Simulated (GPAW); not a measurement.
**STM contrast on honeycomb GeSe monolayer**

Wanted: filled- and empty-state images of honeycomb GeSe monolayer, with its work function.

Program: GPAW 26.7.0. Level of theory: GPAW, PAW setups; layer in a repeated cell with vacuum, relaxation of atoms and in-plane cell, in the first sound run; inputs show where later runs differ. Results are calculated unless marked as measured.

### 1. The structure

The cell holds 2 atoms: 1 Se and 1 Ge. Its edges and angles: a = 3.670 Å, b = 3.670 Å, c = 19.450 Å, α = 90.0°, β = 90.0°, γ = 120.0°. Vacuum lies along c.

Coordinates:

```cif
data_structure
_symmetry_space_group_name_H-M 'P 1'
_symmetry_Int_Tables_number 1
_cell_length_a 3.6700
_cell_length_b 3.6700
_cell_length_c 19.4500
_cell_angle_alpha 90.000
_cell_angle_beta 90.000
_cell_angle_gamma 120.000
_cell_volume 226.87
loop_
_atom_site_label
_atom_site_type_symbol
_atom_site_fract_x
_atom_site_fract_y
_atom_site_fract_z
_atom_site_occupancy
Se1 Se 0.66667 0.33333 0.46272 1
Ge2 Ge 0.33333 0.66667 0.53728 1
```

### 2. Relaxation

Forces are removed first; all later runs use this geometry.

File run.py:

```python
import json
import numpy as np
from ase import Atoms
from ase.filters import FrechetCellFilter
from ase.optimize import BFGS
from gpaw import GPAW, PW

slab = Atoms(
    ['Se', 'Ge'],
    positions=[
        [1.83500, 1.05944, 9.00000],
        [-0.00000, 2.11888, 10.45000]],
    cell=[[3.67, 0.0, 0.0], [-1.835, 3.17831, 0.0], [0.0, 0.0, 19.45]],
    pbc=[True, True, True])

slab.calc = GPAW(mode=PW(600), xc='PBE', kpts={'size': (9, 9, 1), 'gamma': True},
                 occupations={'name': 'fermi-dirac', 'width': 0.05}, nbands='200%',
                 convergence={'density': 1e-05}, maxiter=200,
                 symmetry={'tolerance': 1e-3}, txt='slab.txt')
result = {}
# The in-plane cell is free; stress needs a cell that repeats along all three vectors
path = []
opt = BFGS(FrechetCellFilter(slab, mask=[1, 1, 0, 0, 0, 1]), maxstep=0.2)
opt.attach(lambda: path.append((slab.get_potential_energy(), slab.positions.tolist(), slab.get_forces().tolist())))
result['relaxed'] = bool(opt.run(fmax=0.02, steps=45))
result['path'] = path
result['cell'] = slab.cell.tolist()
print('in-plane lattice', slab.cell.cellpar().round(4)[[0, 1, 5]])
energy = slab.get_potential_energy()
fermi = slab.calc.get_fermi_level()
v = slab.calc.get_electrostatic_potential().mean((0, 1)) - fermi
n = slab.calc.get_pseudo_density().mean((0, 1))
L = slab.cell[2, 2]
z = np.arange(len(v)) * L / len(v)
low, high = slab.positions[:, 2].min(), slab.positions[:, 2].max()
below, above = np.interp([low - 6.8, high + 6.8], z, v)
slopes = [np.interp(x, z, np.gradient(v, z)) for x in (low - 6.8, high + 6.8)]
eps = np.array([[slab.calc.get_eigenvalues(k, s) for k in range(len(slab.calc.get_ibz_k_points()))]
                for s in range(slab.calc.get_number_of_spins())]) - fermi
top, bottom = eps[eps < 0].max(), eps[eps > 0].min()
dipole = slab.get_dipole_moment()[2]
print(f'energy {energy:.4f} eV, Fermi level {fermi:.4f} eV, dipole {dipole:.5f} e A')
print(f'potential 6.8 A off the faces, from the Fermi level: lower {below:.4f} eV, upper {above:.4f} eV')
print(f'slope of the potential there: lower {slopes[0]:.5f}, upper {slopes[1]:.5f} eV/A')
print(f'nearest levels on the mesh: {top:.4f} and {bottom:.4f} eV')
print('magnetic moment', round(slab.get_magnetic_moment(), 3))
result.update(energy=energy, fermi=fermi, dipole=dipole, below=below, above=above, slopes=slopes, edges=[top, bottom],
              z=z.tolist(), v=v.tolist(), n=n.tolist(), positions=slab.positions.tolist(),
              forces=slab.get_forces(apply_constraint=False).tolist(), moments=slab.get_magnetic_moments().tolist())
json.dump(result, open('result.json', 'w'))
```

Launch:

```bash
$ OMP_NUM_THREADS=1 OPENBLAS_NUM_THREADS=1 python run.py
```

Output:

```text
Step          Energy          fmax
BFGS:    0       -8.383056        0.039832
BFGS:    1       -8.383111        0.025335
BFGS:    2       -8.383153        0.005439
in-plane lattice [  3.6675   3.6675 120.    ]
energy -8.3832 eV, Fermi level -2.4862 eV, dipole 0.03909 e A
potential 6.8 A off the faces, from the Fermi level: lower 4.7731 eV, upper 4.6380 eV
slope of the potential there: lower 0.03057, upper 0.03079 eV/A
nearest levels on the mesh: -1.1324 and 1.1672 eV
magnetic moment 0.0
```

Run time: 34 s. Hardware: 1 thread of Arm Neoverse V2, shared host; peak memory 0.26 GiB.

Numbers from this step:

- dipole along the normal: 0.03909 e·Å
- levels nearest the Fermi level on the mesh: -1.132, 1.167 eV from the Fermi level

Electrostatic potential energy of an electron (without an applied field's), less the Fermi level, planar mean against z:

z (Å), electrostatic potential energy of an electron (without an applied field's), less the Fermi level, planar mean (eV) and a bar from the least value:
```
      0.0        4.7 ##############################
      0.5        4.7 ##############################
      1.0        4.7 ##############################
      1.5        4.8 ##############################
      2.0        4.8 ##############################
      2.5        4.8 ##############################
      3.0        4.8 ##############################
      3.5        4.8 ##############################
      4.0        4.8 ##############################
      4.5        4.8 ##############################
      5.0        4.9 ##############################
      5.5        4.9 ##############################
      6.0        4.9 ##############################
      6.5        4.9 ##############################
      7.0        4.8 ##############################
      7.5        4.4 #############################
      8.0        2.6 ###########################
      8.5       -4.4 #################
      9.0      -16.3 
      9.5       -7.4 #############
     10.0       -7.4 #############
     10.5      -13.1 #####
     11.0       -3.5 ##################
     11.5        2.1 ##########################
     12.0        3.8 #############################
     12.5        4.3 #############################
     13.0        4.5 #############################
     13.5        4.5 #############################
     14.0        4.5 ##############################
     14.5        4.6 ##############################
     15.0        4.6 ##############################
     15.5        4.6 ##############################
     16.0        4.6 ##############################
     16.5        4.6 ##############################
     17.0        4.6 ##############################
     17.5        4.6 ##############################
     18.0        4.7 ##############################
     18.5        4.7 ##############################
     19.0        4.7 ##############################
```

The pseudo valence density, planar mean by z:

z (Å), pseudo valence density, planar mean (e/Å³) and a bar from the least value:
```
     0.00      0.000 
     0.52      0.000 
     1.04      0.000 
     1.56      0.000 
     2.08      0.000 
     2.60      0.000 
     3.13      0.000 
     3.65      0.000 
     4.17      0.000 
     4.69      0.000 
     5.21      0.000 
     5.73      0.000 
     6.25      0.001 
     6.77      0.003 
     7.29      0.014 #
     7.81      0.064 #####
     8.34      0.233 ##################
     8.86      0.225 ##################
     9.38      0.385 ##############################
     9.90      0.345 ###########################
    10.42      0.021 ##
    10.94      0.222 #################
    11.46      0.087 #######
    11.98      0.025 ##
    12.50      0.006 
    13.02      0.002 
    13.55      0.000 
    14.07      0.000 
    14.59      0.000 
    15.11      0.000 
    15.63      0.000 
    16.15      0.000 
    16.67      0.000 
    17.19      0.000 
    17.71      0.000 
    18.23      0.000 
    18.76      0.000 
    19.28      0.000
```

The atoms hardly moved: the energy changed by under 0.1 meV. The largest force left on a free atom is 0.0041 eV/Å.

### 3. The slab's potential

The work function is the vacuum plateau of the electrostatic potential less the Fermi level; a dipole layer lets the two faces have plateaus of their own.

This step: GPAW, PAW setups; slab in vacuum (GPAW 26.7.0).

File run.py:

```python
import json
import numpy as np
from ase import Atoms
from ase.dft.stm import STM
from gpaw import GPAW, PW

slab = Atoms(
    ['Se', 'Ge'],
    positions=[
        [1.83375, 1.05872, 9.00000],
        [0.00000, 2.11743, 10.44662]],
    cell=[[3.6675, 0.0, 0.0], [-1.83375, 3.17614, 0.0], [0.0, 0.0, 19.4466]],
    pbc=[True, True, False])

slab.calc = GPAW(mode=PW(400), xc='PBE', kpts={'size': (9, 9, 1), 'gamma': True},
                 occupations={'name': 'fermi-dirac', 'width': 0.05}, nbands='200%',
                 convergence={'density': 1e-05}, maxiter=200,
                 poissonsolver={'dipolelayer': 'xy'},
                 symmetry={'tolerance': 1e-3}, txt='slab.txt')
result = {}
energy = slab.get_potential_energy()
fermi = slab.calc.get_fermi_level()
v = slab.calc.get_electrostatic_potential().mean((0, 1)) - fermi
n = slab.calc.get_pseudo_density().mean((0, 1))
L = slab.cell[2, 2]
z = np.arange(len(v)) * L / len(v)
low, high = slab.positions[:, 2].min(), slab.positions[:, 2].max()
below, above = np.interp([low - 6.8, high + 6.8], z, v)
slopes = [np.interp(x, z, np.gradient(v, z)) for x in (low - 6.8, high + 6.8)]
eps = np.array([[slab.calc.get_eigenvalues(k, s) for k in range(len(slab.calc.get_ibz_k_points()))]
                for s in range(slab.calc.get_number_of_spins())]) - fermi
top, bottom = eps[eps < 0].max(), eps[eps > 0].min()
dipole = slab.get_dipole_moment()[2]
print(f'energy {energy:.4f} eV, Fermi level {fermi:.4f} eV, dipole {dipole:.5f} e A')
print(f'potential 6.8 A off the faces, from the Fermi level: lower {below:.4f} eV, upper {above:.4f} eV')
print(f'slope of the potential there: lower {slopes[0]:.5f}, upper {slopes[1]:.5f} eV/A')
print(f'nearest levels on the mesh: {top:.4f} and {bottom:.4f} eV')
print('magnetic moment', round(slab.get_magnetic_moment(), 3))
result.update(energy=energy, fermi=fermi, dipole=dipole, below=below, above=above, slopes=slopes, edges=[top, bottom],
              z=z.tolist(), v=v.tolist(), n=n.tolist(), positions=slab.positions.tolist(),
              forces=slab.get_forces(apply_constraint=False).tolist(), moments=slab.get_magnetic_moments().tolist())

# Images need the states of the whole zone, up to time reversal
slab.calc = slab.calc.fixed_density(symmetry={'point_group': False}, txt='states.txt', nbands='260%',
                                    convergence={'bands': 'CBM+0.8'})
stm = STM(slab)
result['stm'] = []
for bias in [-0.5, 0.5]:
    height = high + 3.5
    current = stm.get_averaged_current(bias, height)
    x, y, h = stm.scan(bias, current)
    i, f = divmod(height / L * stm.ldos.shape[2], 1)
    I = abs((1 - f) * stm.ldos[:, :, int(i)] + f * stm.ldos[:, :, int(i) + 1])
    print(f'bias {bias} V: mean current at 3.5 A {current:.4e}, corrugation {np.ptp(h):.4f} A')
    result['stm'].append(dict(bias=bias, current=current, h=(h - high).tolist(), I=I.tolist()))
json.dump(result, open('result.json', 'w'))
```

Output:

```text
energy -8.3707 eV, Fermi level -2.5345 eV, dipole 0.03126 e A
potential 6.8 A off the faces, from the Fermi level: lower 4.9927 eV, upper 4.5174 eV
slope of the potential there: lower -0.00011, upper 0.00010 eV/A
nearest levels on the mesh: -1.0877 and 1.2123 eV
magnetic moment 0.0
bias -0.5 V: mean current at 3.5 A 0.0000e+00, corrugation 0.0000 A
bias 0.5 V: mean current at 3.5 A 0.0000e+00, corrugation 0.0000 A
```

It took 28 s on 1 thread; peak memory 0.26 GiB.

Numbers from this step:

```
dipole along the normal                    : 0.03126 e·Å
levels nearest the Fermi level on the mesh : -1.088, 1.212 eV from the Fermi level
upper work function                        : 4.517 eV
lower work function                        : 4.993 eV
upper ionisation energy                    : 5.605 eV
```

Electrostatic potential energy of an electron (without an applied field's), less the Fermi level, planar mean against z:

| z (Å) | electrostatic potential energy of an electron (without an applied field's), less the Fermi level, planar mean (eV) |
| --- | --- |
| 0.0 | 4.76 |
| 0.5 | 4.99 |
| 1.0 | 4.99 |
| 1.5 | 4.99 |
| 2.0 | 4.99 |
| 2.5 | 4.99 |
| 3.0 | 4.99 |
| 3.5 | 4.99 |
| 4.0 | 4.99 |
| 4.5 | 4.99 |
| 5.0 | 4.99 |
| 5.5 | 4.99 |
| 6.0 | 4.98 |
| 6.5 | 4.96 |
| 7.0 | 4.87 |
| 7.5 | 4.46 |
| 8.0 | 2.68 |
| 8.5 | -4.47 |
| 9.0 | -16.2 |
| 9.5 | -7.27 |
| 10.0 | -7.46 |
| 10.5 | -12.9 |
| 11.0 | -3.43 |
| 11.5 | 2.18 |
| 12.0 | 3.88 |
| 12.5 | 4.34 |
| 13.0 | 4.47 |
| 13.5 | 4.50 |
| 14.0 | 4.51 |
| 14.5 | 4.52 |
| 15.0 | 4.52 |
| 15.5 | 4.52 |
| 16.0 | 4.52 |
| 16.5 | 4.52 |
| 17.0 | 4.52 |
| 17.5 | 4.52 |
| 18.0 | 4.52 |
| 18.5 | 4.52 |
| 19.0 | 4.52 |

Pseudo valence density, planar mean against z:

| z (Å) | pseudo valence density, planar mean (e/Å³) |
| --- | --- |
| 0.00 | 1.5e-6 |
| 0.43 | 1.5e-6 |
| 1.08 | -1.4e-6 |
| 1.51 | -1.3e-6 |
| 2.16 | 1.2e-6 |
| 2.59 | 1.2e-6 |
| 3.03 | 1.2e-6 |
| 3.67 | -4.6e-7 |
| 4.11 | 7.2e-7 |
| 4.75 | 1.0e-5 |
| 5.19 | 3.2e-5 |
| 5.62 | 1.1e-4 |
| 6.27 | 6.7e-4 |
| 6.70 | 0.00235 |
| 7.35 | 0.0161 |
| 7.78 | 0.0576 |
| 8.21 | 0.180 |
| 8.86 | 0.223 |
| 9.29 | 0.354 |
| 9.94 | 0.337 |
| 10.37 | 0.0410 |
| 11.02 | 0.209 |
| 11.45 | 0.0890 |
| 11.88 | 0.0318 |
| 12.53 | 0.00598 |
| 12.96 | 0.00194 |
| 13.61 | 3.6e-4 |
| 14.04 | 1.1e-4 |
| 14.48 | 3.6e-5 |
| 15.13 | 9.6e-6 |
| 15.56 | 4.6e-6 |
| 16.21 | -1.6e-6 |
| 16.64 | -1.8e-6 |
| 17.07 | -1.8e-6 |
| 17.72 | 1.8e-6 |
| 18.15 | 1.7e-6 |
| 18.80 | -1.6e-6 |
| 19.23 | -1.5e-6 |

The layer is gapped, so the Fermi level lies somewhere inside the gap, set by smearing and numerics, and these work functions are no property of the material; the band edges below the vacuum level are. The potential is flat to 1.1e-4 eV/Å where it is read, so the vacuum is wide enough. At -0.5 and 0.5 V the search found no usable constant-current contour near the set height, since the window lies inside the gap and carries no current, so the printed corrugation is no image; it is left out.

### 4. What came out

| Item | Value |
| --- | --- |
| work function, upper and lower face (Fermi level placed in the gap by the smearing) | 4.517 and 4.993 eV |
| ionisation energy from the upper face (highest filled level on the mesh) | 5.61 eV |
| electron affinity from the upper face (lowest empty Kohn-Sham level on the mesh) | 3.31 eV |
| dipole along the normal | 0.0313 e Å |

What this shows: With plane waves and PBE the ionisation energy from the upper face is 5.61 eV and the Kohn-Sham electron affinity 3.31 eV. The two faces differ by 0.48 eV, the step that the slab's dipole makes (e p/(ε0 A) gives 0.49 eV), so the dipole layer is needed. The levels nearest the Fermi level on the mesh lie 2.30 eV apart, so the slab is gapped there: the smearing puts the Fermi level inside the gap, and from either face the ionisation energy is the work function plus 1.1 eV. Both are Kohn-Sham levels on the mesh, and semilocal gaps are too small, so the affinity tends to come out too large and the ionisation energy too small. The relaxation of atoms and cell ran in a fully periodic cell without the dipole layer, so the atoms of this polar layer felt a small spurious field. The layer's cell and atoms come from the relaxation; spin-orbit coupling and temperature are left out.

[Logs are printed without paths, hosts, clocks, repeated set-up lines and the standing remarks that a program may print on its own settings, such as how far it seeks lower states.]

[Hosts, paths, dates, database ids (printed as entryN), source tags and the programs' standing remarks are cut or masked in the printed files.]
